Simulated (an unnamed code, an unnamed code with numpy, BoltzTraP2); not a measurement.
# Strain and the band edges of KLaSe2 (invented, started as CuAu-ordered zincblende), part 2 of 2

Wanted: volume and shear deformation potentials of KLaSe2 (invented, started as CuAu-ordered zincblende), with elastic constants from the same runs. The cell was relaxed beforehand at this level; its volume lies 17.2 % under that of the starting entry.

unnamed code; DFT PBEsol, scalar-relativistic, plane waves, PAW.

So far. Step 5 (Strained cell: uniform, -0.5 %): The pressure is 0.33 GPa.

### Step 9. Strained cell: along z, -0.5 %

The same strain reversed: the difference of the two runs gives the linear term.

The cell differs from the one that the last finished run ended in (c 7.715 → 7.638 Å).

input.yaml reads:

```yaml
crystal:
  lattice:
    - [4.6666210657, 0.0, 0.0]
    - [0.0, 4.6666210657, 0.0]
    - [0.0, 0.0, 7.637942702]
  atoms:
    - { symbol: K, position: [0.0, 0.0, 0.0] }
    - { symbol: La, position: [0.5, 0.5, 0.5] }
    - { symbol: Se, position: [0.0, 0.5, 0.2866820931] }
    - { symbol: Se, position: [0.5, 0.0, 0.7133179069] }
kpoints:
  mp_grid: { grid: [6, 6, 4] }
hamiltonian:
  xc: pbesol
scf:
  occupations: { method: gaussian, width: 0.01 }
  n_extra_bands: 8
output:
  forces: true
  stress: true
  eigenvalues: true
  eigenstates:
    kpoints:
      - [0.0, 0.0, 0.0]
      - [-0.409869824, -0.409869824, 0.0]
      - [-0.409869824, 0.409869824, 0.0]
      - [0.0, 0.0, 0.0]
  write_potential: true
  volumetric_format: npy
relax:
  adjacent_minimum: "off"
  f_tol: 0.002
  max_steps: 30
```

On the command line:

```
dft run input.yaml --threads 2 --pin off --max-ram 5120MiB --backend cpu --events-out ev --progress --plain --runs-dir out
```

Numbers of over 12 decimals in the logs are rounded to 6 here.

Output:

```text
[...]
Crystal: 4 atoms, lattice volume = 166.334 Å³
Basis set: ecut = 420 eV, 3209 PW (Γ), exchange–correlation on 64×64×108 points (8 copies of the dense FFT grid, shifted against one another)
Bands: 34, of which v1, the nominal top of the filled ones, is band 26 counted from 1 (25 counted from 0)
Symmetry: 8 space group operations
[...]
k-point 29: bands = [... 22 lower, 2.7083, 2.7479, 3.0217, 3.0217, 6.2656, 6.2656, 6.5368, 6.5955, ... 4 higher]
--- Relaxed structure (3 steps of the walk, 3 accepted, 0 SCFs on fresh bases) ---
  F+E_penalty+E_count = -18531.58628658 eV   max|allowed force component| = 3.814e-5 eV/Å
  atoms:
    - { symbol: K, position: [0, 0.0, 0] }
    - { symbol: La, position: [0.5, 0.5, 0.5] }
    - { symbol: Se, position: [0, 0.5, 0.286165] }
    - { symbol: Se, position: [0.5, 0.0, 0.713835] }
[key lines of the parts left out:]
SCF converged after 5 iterations
Free energy (F): -18531.586287 eV
Fermi energy:    4.563794 eV
P = ⅓ Tr σ = 0.1156 GPa (1.156 kbar)
```

The job ended after 7.4 s (2 threads of AMD EPYC 9R45, shared host; peak memory 0.56 GiB; 14 s of CPU time).

From the run's Fermi level; bands 1 to 26 are filled. Levels at the listed points:

| k1 | k2 | k3 | band 24 (eV) | band 25 (eV) | band 26 (eV) | band 27 (eV) | band 28 (eV) | band 29 (eV) |
| --- | --- | --- | --- | --- | --- | --- | --- | --- |
| 0 | 0 | 0 | -2.297 | -1.172 | -1.172 | 1.172 | 1.889 | 2.058 |
| -0.4099 | -0.4099 | 0 | -1.655 | -1.641 | -1.518 | 1.675 | 1.73 | 1.991 |
| -0.4099 | 0.4099 | 0 | -1.655 | -1.641 | -1.518 | 1.675 | 1.73 | 1.991 |
| 0 | 0 | 0 | -2.297 | -1.172 | -1.172 | 1.172 | 1.889 | 2.058 |

### Step 10. Deformation potentials

Levels of different cells share no zero. Differences between bands need none; single edges are taken against the potential at the nuclei and a deep semicore band.

This step: DFT PBEsol, scalar-relativistic, plane waves, PAW (unnamed code with numpy post-processing).

Numbers from this step:

```yaml
modulus_for_uniform_scaling_voigt: 21.5 GPa
conduction_volume_potential: -0.748 eV, from the deepest semicore band
valence_volume_potential: -0.025 eV, from the deepest semicore band
longitudinal_constants: 29.9, 29.9, 32.1 GPa, along x, y and z of the run's Cartesian frame, ions relaxed
effective_acoustic_potentials: 0.97, 1.71 eV, electrons and holes, as the scattering model takes them: the volume part, with a shear part where a uniaxial potential or b and d were obtained; below cubic symmetry the r.m.s. over the strain directions that were run, each counted once
bulk_modulus: 20.9 GPa
volume_deformation_potential_of_the_gap: -0.723 eV, dE_gap/dlnV
pressure_coefficient_of_the_gap: 11.4 meV/GPa
```

Central differences at +-0.005; hydro per unit volume strain; mean over a degenerate set; potential at the nuclei: smooth potential under a Gaussian of 0.2 Å, mean over atoms; neither reference gives absolute potentials. Deformation, by row:

| strain | band | point | kx (Å⁻¹) | ky (Å⁻¹) | kz (Å⁻¹) | dE/d(strain), from the electrostatic potential at the nuclei (eV) | the same from the deepest semicore band (eV) | lowest branch less the mean (eV) | highest branch less the mean (eV) |
| --- | --- | --- | --- | --- | --- | --- | --- | --- | --- |
| hydro | conduction | Γ | 0 | 0 | 0 | 0.711 | -0.748 | - | - |
| hydro | conduction | Γ-M 0.82 | -0.552 | -0.552 | 0 | 1.073 | -0.386 | - | - |
| hydro | valence | Γ | 0 | 0 | 0 | 1.435 | -0.025 | 0 | 0 |
| xx | conduction | Γ | 0 | 0 | 0 | 0.808 | -0.474 | - | - |
| xx | conduction | Γ-M 0.82 | -0.552 | -0.552 | 0 | 0.492 | -0.79 | - | - |
| xx | valence | Γ | 0 | 0 | 0 | 0.716 | -0.566 | -2.094 | 2.094 |
| zz | conduction | Γ | 0 | 0 | 0 | 0.537 | -1.282 | - | - |
| zz | conduction | Γ-M 0.82 | -0.552 | -0.552 | 0 | 2.247 | 0.428 | - | - |
| zz | valence | Γ | 0 | 0 | 0 | 2.877 | 1.059 | 0 | 0 |

One per cent more volume, by uniform scaling, moves the gap of 2.33 eV by -7 meV.

### Step 11. Outcome

```
modulus for uniform scaling (Voigt)     : 21.5 GPa
conduction volume potential             : -0.748 eV, from the deepest semicore band
valence volume potential                : -0.025 eV, from the deepest semicore band
longitudinal constants                  : 29.9, 29.9, 32.1 GPa, along x, y and z of the run's Cartesian frame, ions relaxed
effective acoustic potentials           : 0.97, 1.71 eV, electrons and holes, as the scattering model takes them: the volume part, with a shear part where a uniaxial potential or b and d were obtained; below cubic symmetry the r.m.s. over the strain directions that were run, each counted once
bulk modulus                            : 20.9 GPa
volume deformation potential of the gap : -0.723 eV, dE_gap/dlnV
pressure coefficient of the gap         : 11.4 meV/GPa
```

The gap changes by -0.72 eV per unit of uniform volume strain, and by 11 meV per GPa of hydrostatic pressure. Uniform shrinking of the cell opens the gap. Pressure strains the axes unevenly, so the pressure coefficient follows from the strain along each axis and is not the volume potential over the bulk modulus. Differences between bands need no reference. Shifts of a single edge depend on the reference, and neither one used here is absolute. Spin–orbit coupling is left out, which can shift and split bands of the heavier elements. The structure was built on a prototype and is not known to exist; its stability against other structures was not tested. Below cubic symmetry pressure strains the axes unequally, so the pressure coefficient is built from the potentials along the axes and differs from −a/B.

[Launcher and loader lines and one remark on files are left out of these logs.]

[Logs are printed without paths, hosts, clocks, repeated set-up lines and the standing remarks that a program may print on its own settings, such as how far it seeks lower states.]

[Hosts, paths, dates, database ids (printed as entryN), source tags and the programs' standing remarks are cut or masked in the printed files.]
